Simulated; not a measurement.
**Simulated STM of Cu(100)-c(2x2)-Te, hollow site**

What would an STM show on Cu(100)-c(2x2)-Te, hollow site at several biases?

Main program and level: unnamed code; plane-wave DFT, PBE, built-in PAW, in the first sound run; inputs show where later runs differ.

### 1. Set-up

The cell holds 9 atoms: 8 Cu and 1 Te. Its edges and angles: a = 3.610 Å, b = 3.610 Å, c = 24.494 Å, α = 90.0°, β = 90.0°, γ = 90.0°. Vacuum lies along c.

### 2. Relaxing the slab

The structure is relaxed first, because levels and dipoles at a surface follow the positions of the outer atoms.

File input.yaml:

```yaml
crystal:
  lattice:
    - [3.61, 0.0, 0.0]
    - [0.0, 3.61, 0.0]
    - [0.0, 0.0, 24.4943208026]
  atoms:
    - { symbol: Cu, position: [0.0, 0.5, 0.3470192159] }
    - { symbol: Cu, position: [0.5, 0.0, 0.3470192159] }
    - { symbol: Cu, position: [0.0, 0.0, 0.4207097671] }
    - { symbol: Cu, position: [0.5, 0.5, 0.4207097671] }
    - { symbol: Cu, position: [0.0, 0.5, 0.4944003182] }
    - { symbol: Cu, position: [0.5, 0.0, 0.4944003182] }
    - { symbol: Cu, position: [0.0, 0.0, 0.5680908694] }
    - { symbol: Cu, position: [0.5, 0.5, 0.5680908694] }
    - { symbol: Te, position: [0.5, 0.0, 0.6529807841] }
kpoints:
  mp_grid: { grid: [8, 8, 1] }
hamiltonian:
  xc: pbe
scf:
  occupations: { method: fermi_dirac, width: 0.1 }
  convergence: { dr2_threshold: 1.0e-08 }
efield:
  axis: 3
  dipole_correction: true
  ramp_position: 0.97
  ramp_width: 0.06
relax:
  f_tol: 0.015
  max_steps: 90
  constraints: [{ sites: [0, 1, 2, 3] }]
output:
  write_potential: true
  write_density: true
  volumetric_format: npy
```

Launch:

```console
> dft run input.yaml --threads 4 --pin off --max-ram 6144MiB --backend cpu --events-out ev --progress --plain --runs-dir out
```

Numbers of over 12 decimals in the logs are rounded to 6 here.

Output:

```text
Engine: dft, x86_64-unknown-linux-gnu
Pseudopotentials: kind: paw
Pseudopotential: Cu, paw, valence charge 19, recommended cutoff 420 eV (normal), Cu.paw
Pseudopotential: Te, paw, valence charge 16, recommended cutoff 420 eV (normal), Te.paw
Functional definition: PBE
  parameter kappa = 0.804
  parameter beta = 0.066725
  exchange = pbe_x(kappa = kappa, mu = beta*pi^2/3)
  correlation = pbe_c(beta = beta)
Crystal: 9 atoms, lattice volume = 319.212 Å³
Basis set: ecut = 420 eV, 6185 PW (Γ), exchange–correlation on 50×50×360 points (8 copies of the dense FFT grid, shifted against one another)
Bands: 101, of which v1, the nominal top of the filled ones, is band 84 counted from 1 (83 counted from 0)
Symmetry: 8 space group operations
Space group: P4mm (ITA 99), of the structure as read, at distance tolerance 6.8e-5 Å
k-points: 15 of 64
Non-local potential: Cu, projectors of the file, l = 0: 3, l = 1: 2, l = 2: 3, l = 3: 1
Non-local potential: Te, projectors of the file, l = 0: 2, l = 1: 2, l = 2: 2, l = 3: 2
PAW form: soft (Blöchl's): semilocal exchange-correlation on the pseudo side does not see the compensation charge
PAW one-centre angular grid: Cu, 590 points (default); XC on 64 Gauss nodes
PAW one-centre angular grid: Te, 590 points (default); XC on 64 Gauss nodes
Initial density: superposition of atomic densities (neutral atoms: chi_scale 0, normalization atom), corrected by the library's trained network
Initial wavefunctions: pseudopotential atomic-orbital guess
Functional: x = pbe(κ = 0.804, μ = 0.219515), c = pbe(β = 0.066725)
SCF iter   1: F=—  HF=-59979.924950 eV  |F-HF|=—  |Δ(HF+E_count)|=         —  Δρ=1.79e-3  dr2=5.54e-2  ethr=1.77e-3  p=0.022 e·Å  D=1.23e-2 V/Å  ΔV_dip=-0.30 eV  dr2_dipole=3.23e-4  V_vac-E_F(+/−)=4.16/4.47 eV  ⟨swp⟩=7.2  Hψ=6306  notcnv=0  defer=62
efield: sawtooth ramp at fractional position 0.9700 (set: `efield.ramp_position`, or a place that a band, a saddle search or an elastic batch's reference lends), width 0.0600; the density the first Hamiltonian is built on has a dipole p = 0.022 e·Å; the dipole correction subtracts the counter field D = 1.23e-2 V/Å, which shifts the + side's vacuum level by -0.30 eV against the − side's; the planar-averaged density in the ramp window peaks in size at 5.4e-5 e/Å³
preconditioner: auto → LDOS  [metal: Δε(μ)=0.050 eV  Ē_g=8.071 eV  σ=0.100 eV  W_gap=0.12  n_scr=70 (ndim 8)  ℏωp=20.2 eV  f_vac=0.577  D(μ)=4.00/eV (n_scr^D=10)  β→1.0]
SCF iter   2: F=—  HF=-59979.942784 eV  |F-HF|=—  |Δ(HF+E_count)|=   1.78e-2  Δρ=4.30e-3  dr2=4.54e-2  ethr=3.30e-5  p=0.001 e·Å  D=6.55e-4 V/Å  ΔV_dip=-0.02 eV  dr2_dipole=8.36e-4  V_vac-E_F(+/−)=4.53/4.55 eV  ⟨swp⟩=2.9  Hψ=3237  notcnv=0  defer=105
SCF iter   3: F=—  HF=-59979.938793 eV  |F-HF|=—  |Δ(HF+E_count)|=   3.99e-3  Δρ=3.74e-3  dr2=2.42e-2  ethr=2.70e-5  p=0.004 e·Å  D=2.08e-3 V/Å  ΔV_dip=-0.05 eV  dr2_dipole=7.13e-5  V_vac-E_F(+/−)=4.49/4.54 eV  ⟨swp⟩=2.0  Hψ=2797  notcnv=0  defer=105
SCF iter   4: F=—  HF=-59979.932768 eV  |F-HF|=—  |Δ(HF+E_count)|=   6.02e-3  Δρ=5.96e-4  dr2=1.01e-3  ethr=1.44e-5  p=0.004 e·Å  D=2.37e-3 V/Å  ΔV_dip=-0.06 eV  dr2_dipole=1.25e-8  V_vac-E_F(+/−)=4.47/4.53 eV  ⟨swp⟩=2.1  Hψ=2072  notcnv=0  defer=105
SCF iter   5: F=—  HF=-59979.932550 eV  |F-HF|=—  |Δ(HF+E_count)|=   2.18e-4  Δρ=3.32e-4  dr2=3.30e-4  ethr=6.02e-7  p=0.004 e·Å  D=2.31e-3 V/Å  ΔV_dip=-0.06 eV  dr2_dipole=2.51e-5  V_vac-E_F(+/−)=4.48/4.54 eV  ⟨swp⟩=3.0  Hψ=2704  notcnv=0  defer=105
SCF iter   6: F=—  HF=-59979.932520 eV  |F-HF|=—  |Δ(HF+E_count)|=   2.98e-5  Δρ=7.86e-5  dr2=4.18e-5  ethr=1.97e-7  p=0.004 e·Å  D=2.25e-3 V/Å  ΔV_dip=-0.06 eV  dr2_dipole=3.33e-6  V_vac-E_F(+/−)=4.48/4.54 eV  ⟨swp⟩=2.0  Hψ=1966  notcnv=0  defer=105
SCF iter   7: F=—  HF=-59979.932551 eV  |F-HF|=—  |Δ(HF+E_count)|=   3.04e-5  Δρ=7.51e-5  dr2=1.77e-5  ethr=2.49e-8  p=0.004 e·Å  D=2.26e-3 V/Å  ΔV_dip=-0.06 eV  dr2_dipole=1.06e-6  V_vac-E_F(+/−)=4.49/4.54 eV  ⟨swp⟩=2.2  Hψ=1993  notcnv=0  defer=105
SCF iter   8: F=—  HF=-59979.932570 eV  |F-HF|=—  |Δ(HF+E_count)|=   1.93e-5  Δρ=2.61e-5  dr2=3.56e-6  ethr=1.05e-8  p=0.004 e·Å  D=2.25e-3 V/Å  ΔV_dip=-0.06 eV  dr2_dipole=2.06e-7  V_vac-E_F(+/−)=4.49/4.54 eV  ⟨swp⟩=2.1  Hψ=1847  notcnv=0  defer=105
SCF iter   9: F=—  HF=-59979.932385 eV  |F-HF|=—  |Δ(HF+E_count)|=   1.85e-4  Δρ=1.00e-5  dr2=2.52e-7  ethr=2.12e-9  p=0.004 e·Å  D=2.31e-3 V/Å  ΔV_dip=-0.06 eV  dr2_dipole=2.14e-8  V_vac-E_F(+/−)=4.49/4.54 eV  ⟨swp⟩=2.3  Hψ=2195  notcnv=0  defer=102
SCF iter  10: F=—  HF=-59979.932386 eV  |F-HF|=—  |Δ(HF+E_count)|=   3.85e-7  Δρ=5.36e-6  dr2=1.04e-7  ethr=1.50e-10  p=0.004 e·Å  D=2.30e-3 V/Å  ΔV_dip=-0.06 eV  dr2_dipole=1.12e-8  V_vac-E_F(+/−)=4.49/4.54 eV  ⟨swp⟩=2.0  Hψ=2123  notcnv=0  defer=102
SCF iter  11: F=—  HF=-59979.932386 eV  |F-HF|=—  |Δ(HF+E_count)|=   1.65e-7  Δρ=1.79e-6  dr2=1.53e-8  ethr=6.17e-11  p=0.004 e·Å  D=2.31e-3 V/Å  ΔV_dip=-0.06 eV  dr2_dipole=3.27e-9  V_vac-E_F(+/−)=4.49/4.54 eV  ⟨swp⟩=2.1  Hψ=1991  notcnv=0  defer=102
SCF iter  12: F=-59979.932386 eV  HF=-59979.932386 eV  |F-HF|=2.85e-8  |Δ(HF+E_count)|=   1.32e-7  Δρ=1.14e-6  dr2=3.08e-9  ethr=5.95e-12  p=0.004 e·Å  D=2.32e-3 V/Å  ΔV_dip=-0.06 eV  dr2_dipole=1.03e-10  V_vac-E_F(+/−)=4.49/4.54 eV  ⟨swp⟩=9.1  Hψ=9564  notcnv=0
SCF 1 converged in 12 iterations: F = -59979.932386 eV  dr2 = 3.08e-9
  greatest PAW one-centre occupation: 1.000 electrons in one spin orbital (limit 2), on the Cu atom at site 0 (counted from 0), in its partial waves of l = 0
relax step   1: F+E_penalty+E_count = -59979.93238618 eV  Δ(F+E_penalty+E_count) = +0.000e0 eV  max|allowed force component| = 7.045e-1 eV/Å  Δτ_max = 0.0000 Å  (12 SCF iters, accepted)
Initial density: handed on by an earlier stage of this run
Initial wavefunctions: those handed on with the density
iter 1 solved again at ethr=2.29e-5 eV; its pass at ethr=3.10e-3 eV (dr2=3.84e-2 eV) is discarded
SCF iter   1: F=—  HF=-59979.999615 eV  |F-HF|=—  |Δ(HF+E_count)|=         —  Δρ=3.52e-3  dr2=3.34e-2  ethr=2.29e-5  p=0.004 e·Å  D=2.32e-3 V/Å  ΔV_dip=-0.06 eV  dr2_dipole=6.30e-3  V_vac-E_F(+/−)=4.47/4.52 eV  ⟨swp⟩=2.0  Hψ=5706  notcnv=0  defer=105
[...]
SCF iter   9: F=—  HF=-59980.000659 eV  |F-HF|=—  |Δ(HF+E_count)|=   4.04e-7  Δρ=2.59e-6  dr2=1.67e-8  ethr=6.34e-11  p=0.009 e·Å  D=4.95e-3 V/Å  ΔV_dip=-0.12 eV  dr2_dipole=5.06e-10  V_vac-E_F(+/−)=4.42/4.54 eV  ⟨swp⟩=2.0  Hψ=2094  notcnv=0  defer=110
SCF iter  10: F=-59980.000659 eV  HF=-59980.000659 eV  |F-HF|=1.56e-8  |Δ(HF+E_count)|=   9.16e-8  Δρ=1.17e-6  dr2=4.42e-9  ethr=5.95e-12  p=0.009 e·Å  D=4.95e-3 V/Å  ΔV_dip=-0.12 eV  dr2_dipole=1.84e-11  V_vac-E_F(+/−)=4.42/4.54 eV  ⟨swp⟩=9.2  Hψ=9570  notcnv=0
SCF 3 converged in 10 iterations: F = -59980.000659 eV  dr2 = 4.42e-9
relax step   3: F+E_penalty+E_count = -59980.00065901 eV  Δ(F+E_penalty+E_count) = -5.253e-3 eV  max|allowed force component| = 7.061e-2 eV/Å  Δτ_max = 0.0321 Å  (10 SCF iters, accepted)
SCF iter   1: F=—  HF=-59980.003141 eV  |F-HF|=—  |Δ(HF+E_count)|=         —  Δρ=1.19e-3  dr2=2.57e-3  ethr=1.52e-5  p=0.009 e·Å  D=4.95e-3 V/Å  ΔV_dip=-0.12 eV  dr2_dipole=7.43e-5  V_vac-E_F(+/−)=4.42/4.54 eV  ⟨swp⟩=3.6  Hψ=3211  notcnv=0  defer=110
efield: sawtooth ramp at fractional position 0.9700 (set: `efield.ramp_position`, or a place that a band, a saddle search or an elastic batch's reference lends), width 0.0600; the density the first Hamiltonian is built on has a dipole p = 0.009 e·Å; the dipole correction subtracts the counter field D = 4.95e-3 V/Å, which shifts the + side's vacuum level by -0.12 eV against the − side's; the planar-averaged density in the ramp window peaks in size at 2.4e-5 e/Å³
preconditioner: auto → LDOS  [metal: Δε(μ)=0.077 eV  Ē_g=8.158 eV  σ=0.100 eV  W_gap=0.19  n_scr=70 (ndim 8)  ℏωp=20.2 eV  f_vac=0.580  D(μ)=3.95/eV (n_scr^D=10)  β→1.0]
SCF iter   2: F=—  HF=-59980.002197 eV  |F-HF|=—  |Δ(HF+E_count)|=   9.44e-4  Δρ=4.66e-4  dr2=1.34e-3  ethr=1.53e-6  p=0.009 e·Å  D=4.83e-3 V/Å  ΔV_dip=-0.12 eV  dr2_dipole=2.15e-4  V_vac-E_F(+/−)=4.42/4.54 eV  ⟨swp⟩=2.3  Hψ=2906  notcnv=0  defer=110
SCF iter   3: F=—  HF=-59980.002041 eV  |F-HF|=—  |Δ(HF+E_count)|=   1.57e-4  Δρ=4.81e-4  dr2=4.89e-4  ethr=7.98e-7  p=0.009 e·Å  D=5.00e-3 V/Å  ΔV_dip=-0.12 eV  dr2_dipole=4.00e-5  V_vac-E_F(+/−)=4.42/4.54 eV  ⟨swp⟩=2.0  Hψ=2549  notcnv=0  defer=110
SCF iter   4: F=—  HF=-59980.001959 eV  |F-HF|=—  |Δ(HF+E_count)|=   8.21e-5  Δρ=2.11e-4  dr2=8.44e-5  ethr=2.91e-7  p=0.009 e·Å  D=4.93e-3 V/Å  ΔV_dip=-0.12 eV  dr2_dipole=2.11e-6  V_vac-E_F(+/−)=4.42/4.54 eV  ⟨swp⟩=2.9  Hψ=2781  notcnv=0  defer=110
SCF iter   5: F=—  HF=-59980.001960 eV  |F-HF|=—  |Δ(HF+E_count)|=   1.68e-6  Δρ=8.52e-5  dr2=1.43e-5  ethr=5.02e-8  p=0.009 e·Å  D=4.92e-3 V/Å  ΔV_dip=-0.12 eV  dr2_dipole=1.03e-7  V_vac-E_F(+/−)=4.42/4.54 eV  ⟨swp⟩=2.9  Hψ=2204  notcnv=0  defer=110
SCF iter   6: F=—  HF=-59980.001771 eV  |F-HF|=—  |Δ(HF+E_count)|=   1.89e-4  Δρ=1.55e-5  dr2=1.06e-6  ethr=8.50e-9  p=0.009 e·Å  D=4.93e-3 V/Å  ΔV_dip=-0.12 eV  dr2_dipole=1.91e-7  V_vac-E_F(+/−)=4.42/4.54 eV  ⟨swp⟩=2.0  Hψ=2319  notcnv=0  defer=110
SCF iter   7: F=—  HF=-59980.001772 eV  |F-HF|=—  |Δ(HF+E_count)|=   1.08e-6  Δρ=7.85e-6  dr2=1.50e-7  ethr=6.29e-10  p=0.009 e·Å  D=4.93e-3 V/Å  ΔV_dip=-0.12 eV  dr2_dipole=1.33e-8  V_vac-E_F(+/−)=4.42/4.54 eV  ⟨swp⟩=2.1  Hψ=2101  notcnv=0  defer=110
SCF iter   8: F=—  HF=-59980.001772 eV  |F-HF|=—  |Δ(HF+E_count)|=   4.12e-7  Δρ=2.47e-6  dr2=2.33e-8  ethr=8.90e-11  p=0.009 e·Å  D=4.93e-3 V/Å  ΔV_dip=-0.12 eV  dr2_dipole=3.48e-9  V_vac-E_F(+/−)=4.42/4.54 eV  ⟨swp⟩=2.1  Hψ=2366  notcnv=0  defer=110
SCF iter   9: F=-59980.001773 eV  HF=-59980.001773 eV  |F-HF|=3.11e-8  |Δ(HF+E_count)|=   1.46e-7  Δρ=1.54e-6  dr2=5.46e-9  ethr=5.95e-12  p=0.009 e·Å  D=4.93e-3 V/Å  ΔV_dip=-0.12 eV  dr2_dipole=5.92e-12  V_vac-E_F(+/−)=4.42/4.54 eV  ⟨swp⟩=9.1  Hψ=9784  notcnv=0
SCF 4 converged in 9 iterations: F = -59980.001773 eV  dr2 = 5.46e-9
relax step   4: F+E_penalty+E_count = -59980.00177265 eV  Δ(F+E_penalty+E_count) = -1.114e-3 eV  max|allowed force component| = 1.916e-3 eV/Å  Δτ_max = 0.0172 Å  (9 SCF iters, accepted)
NSCF: frozen V_eff on 15 k-points
the band table was solved once a step of the walk had ended and its energy, with any forces and stress, was formed, with the checks that follow a solve (8190 applications of the Hamiltonian). They found nothing against the state; the energy, forces and stress were not computed again (output.eigenvalues in the input reference)
WARN: The input density's exchange-correlation potential varies sharply where the density is thin. Do not read a vacuum level from v_tot or v_xc, or from such a field of the output density. On a cell that repeats whose density bears no net charge and no dipole along the vacuum's axis use v_es (v_loc + v_h of the components); under efield.dipole_correction with no amplitude use v_es + v_field, which holds any external [...]
SCF converged after 9 iterations
Free energy (F): -59980.001773 eV
Harris-Foulkes:  -59980.001773 eV  (|F-HF|=3.11e-8)
Internal energy: -59979.873606 eV  (E = F + TS)
E sigma→0 (E₀):  -59979.937689 eV
Entropy (-TS):   -0.128167 eV (-14.241 meV/atom)
Fermi energy:    3.239933 eV
Dipole field:    D = 0.004932 V/Å  (p = 0.008701 e·Å, saw-weighted, corrected)
Work function:   Φ+ = 4.4157 eV   Φ− = 4.5365 eV
Levels:          The Fermi level and band energies are counted from a zero that moves with the ramp; work functions are not
--- Per-component energies (eV) ---
  E_band       = -5270.436357
  E_kinetic    = 2577.725825
  E_local      = -384744.093936  (includes V_loc(G=0)·N_el)
  E_nonlocal   = 2819.217332
  E_hartree    = 189556.203710
  E_xc         = -836.561463
  E_vxc        = -1022.926952  (∫ρ·V_xc dr)
  E_paw        = -17975.393761  (= ΣΔE_a)
  E_vpaw       = -4013.248955  (= ΣTr[D̂ρ^β])
  E_aug_tail   = 0.002090  (compensation charges beyond the density's cutoff)
  E_efield     = 0.000021  (sawtooth field / dipole correction)
  E_vefield    = 0.471179  (∫n·V_field dr)
  E_ewald      = 148623.026576
  E_smearing   = -0.128167  (= −TS)
  E_closure    = 0.000000  (closes the sum)
  Σ components = -59980.001773   (vs F -59980.001773, Δ=0.00e0)
--- Forces (eV/Å), atoms counted from 1 ---
  atom   1  Cu    -0.00000000     0.00000000     0.09939910
  atom   2  Cu     0.00000000     0.00000000     0.15692367
  atom   3  Cu     0.00000000     0.00000000    -0.13111379
  atom   4  Cu    -0.00000000     0.00000000    -0.13111379
  atom   5  Cu     0.00000000     0.00000000     0.00170508
  atom   6  Cu    -0.00000000     0.00000000    -0.00114954
  atom   7  Cu     0.00000000     0.00000000     0.00191624
  atom   8  Cu     0.00000000     0.00000000     0.00191624
  atom   9  Te    -0.00000000     0.00000000     0.00152727
  max |Σ_I F_I| component: 1.05e-5 eV/Å
--- Band table (eV; the first three rows and the last of 15) ---
  k-point 0: bands = [... 80 lower, 1.8099, 2.1627, 3.4114, 3.4114, 3.7218, 5.9234, 5.9234, 6.8128, ... 13 higher]
  k-point 1: bands = [... 80 lower, 2.0342, 2.0847, 2.5791, 3.5947, 4.0936, 4.7949, 6.2784, 6.6477, ... 13 higher]
  k-point 2: bands = [... 80 lower, 1.7786, 1.7984, 2.7580, 3.1166, 3.9579, 4.6986, 4.9553, 6.7715, ... 13 higher]
  k-point 14: bands = [... 80 lower, 1.8778, 2.6857, 2.7182, 2.7182, 2.9736, 2.9796, 3.2065, 3.2065, ... 13 higher]
--- Relaxed structure (4 steps of the walk, 4 accepted, 0 SCFs on fresh bases) ---
  F+E_penalty+E_count = -59980.00177265 eV   max|allowed force component| = 1.916e-3 eV/Å
  atoms:
    - { symbol: Cu, position: [0.0, 0.5, 0.3470192159] }
    - { symbol: Cu, position: [0.5, 0.0, 0.3470192159] }
    - { symbol: Cu, position: [0.0, 0.0, 0.4207097671] }
    - { symbol: Cu, position: [0.5, 0.5, 0.4207097671] }
    - { symbol: Cu, position: [0, 0.5, 0.494755] }
    - { symbol: Cu, position: [0.5, 0.0, 0.496485] }
    - { symbol: Cu, position: [0, 0.0, 0.570987] }
    - { symbol: Cu, position: [0.5, 0.5, 0.570987] }
    - { symbol: Te, position: [0.5, 0.0, 0.649715] }
```

It took 38 s on 4 threads of Intel Xeon Platinum 8375C at 2.90GHz (Ice Lake), shared host; peak memory 1.1 GiB.

The steps of the relaxation:

| step | energy less that of the first step (eV) | largest force component (eV/Å) |
| --- | --- | --- |
| 1 | 0.0000 | 0.7045 |
| 2 | -0.0630 | 0.1552 |
| 3 | -0.0683 | 0.0706 |
| 4 | -0.0694 | 0.0019 |

Forces are held to the 8 operations that the run works with; a distortion that breaks them can't arise in this run.

The atoms that moved most (Å):

| atom | dx | dy | dz | length |
| --- | --- | --- | --- | --- |
| Te9 | 0.000 | 0.000 | -0.080 | 0.080 |
| Cu7 | 0.000 | 0.000 | 0.071 | 0.071 |
| Cu8 | 0.000 | 0.000 | 0.071 | 0.071 |
| Cu6 | 0.000 | 0.000 | 0.051 | 0.051 |
| Cu5 | 0.000 | 0.000 | 0.009 | 0.009 |

This step gave:

```
energy at zero smearing        : -59979.9377 eV
work function, upper face      : 4.416 eV
work function, lower face      : 4.537 eV
dipole along the normal        : 0.008701 e·Å
step between the vacuum levels : -0.1208 eV
```

The relaxation took 4 steps and lowered the energy by 0.069 eV; the largest force on the free atoms ends at 0.0019 eV/Å.

The work function of the upper face is 4.42 eV.

(Continued in part 2 of 3.)

[Logs are printed without paths, hosts, clocks, repeated set-up lines and the standing remarks that a program may print on its own settings, such as how far it seeks lower states.]

[Hosts, paths, dates, database ids (printed as entryN), source tags and the programs' standing remarks are cut or masked in the printed files.]
